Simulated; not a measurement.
## 1T-PbCl2 monolayer: dipole of the cell against applied field, fitted and tested on a withheld row

System: 1T-PbCl2 monolayer, 2 Cl and 1 Pb in the cell. Cell as run: a = 4.367, b = 4.367, c = 21.072 Å, angles 90.0, 90.0, 120.0°, 3 atoms. From the study “1T-PbCl2 monolayer in a perpendicular field”.

Method: plane-wave DFT, PBE-D4, built-in PAW; response to a field along the normal, atoms held. The program's warnings: xc potential rough in thin density. Semilocal functionals give gaps that are too small, and excitons are not included. The field series itself is without spin-orbit coupling.

Results; the value marked ? is withheld:

```
applied field (V/Å)  dipole of the cell (e·Å)
              -0.25                   -0.0921
              -0.03                   -0.0111
                  0                    0.0000
               0.03                    0.0111
               0.15                         ?
               0.25                    0.0921
```

**Question.** What dipole of the cell should the row at applied field = 0.15 V/Å hold? Fit a suitable law to the other rows.

**Law.** In a weak field the induced dipole is proportional to the field, so the points should lie on a straight line whose intercept is the permanent dipole. In symbols, p = c0 + c1 F, with dipole of the cell in e·Å.

**Fit.** Least squares on 5 rows: the means are 0 for F and 0 for the value; the sums about the means are Sxx = 0.1268 and Sxy = 0.046716. So c1 = Sxy/Sxx = 0.368423 and c0 = 0 − c1 × 0 = 0.

```
applied field (V/Å)  computed       fit  computed − fit
              -0.25   -0.0921  -0.09211         0.00001
              -0.03   -0.0111  -0.01105        -0.00005
                  0    0.0000   0.00000         0.00000
               0.03    0.0111   0.01105         0.00005
               0.25    0.0921   0.09211        -0.00001
```

The slope, 0.368 e Å²/V, is the response of the cell; times 14.40 eV Å it is a polarisability volume α of 5.31 Å³. Over the cell's area of 16.51 Å², 4πα/A = 4.04 Å, which in a slab model is d (1 − 1/ε).

**Prediction.** At applied field = 0.15 V/Å the law predicts 0.05526 e·Å. The computed value is 0.0553 e·Å, within one unit of its last digit of the prediction. The row lies between fitted rows, so this is an interpolation. The miss is of the size of the rounding of the printed values.

Wall times in the study that this comes from, which may hold more runs than are used here (PBE-D4, PbCl2, 3 atoms, k-mesh 18×18×1, cutoff 420 eV), all on 2 threads of Arm Neoverse V2, shared host:

| run | runs | wall time |
| --- | --- | --- |
| SCF, bands and DOS | 2 | 24 s each |
| SCF and bands | 4 | 18 to 19 s each |

[Logs are printed without paths, hosts, clocks, repeated set-up lines and the standing remarks that a program may print on its own settings, such as how far it seeks lower states.]

[Hosts, paths, dates, database ids (printed as entryN), source tags and the programs' standing remarks are cut or masked in the printed files.]

[Maps of the electrostatic potential energy from the program leave out the sawtooth potential of an applied field or a dipole correction, so their vacuum need not be flat; planar profiles and work functions include it.]
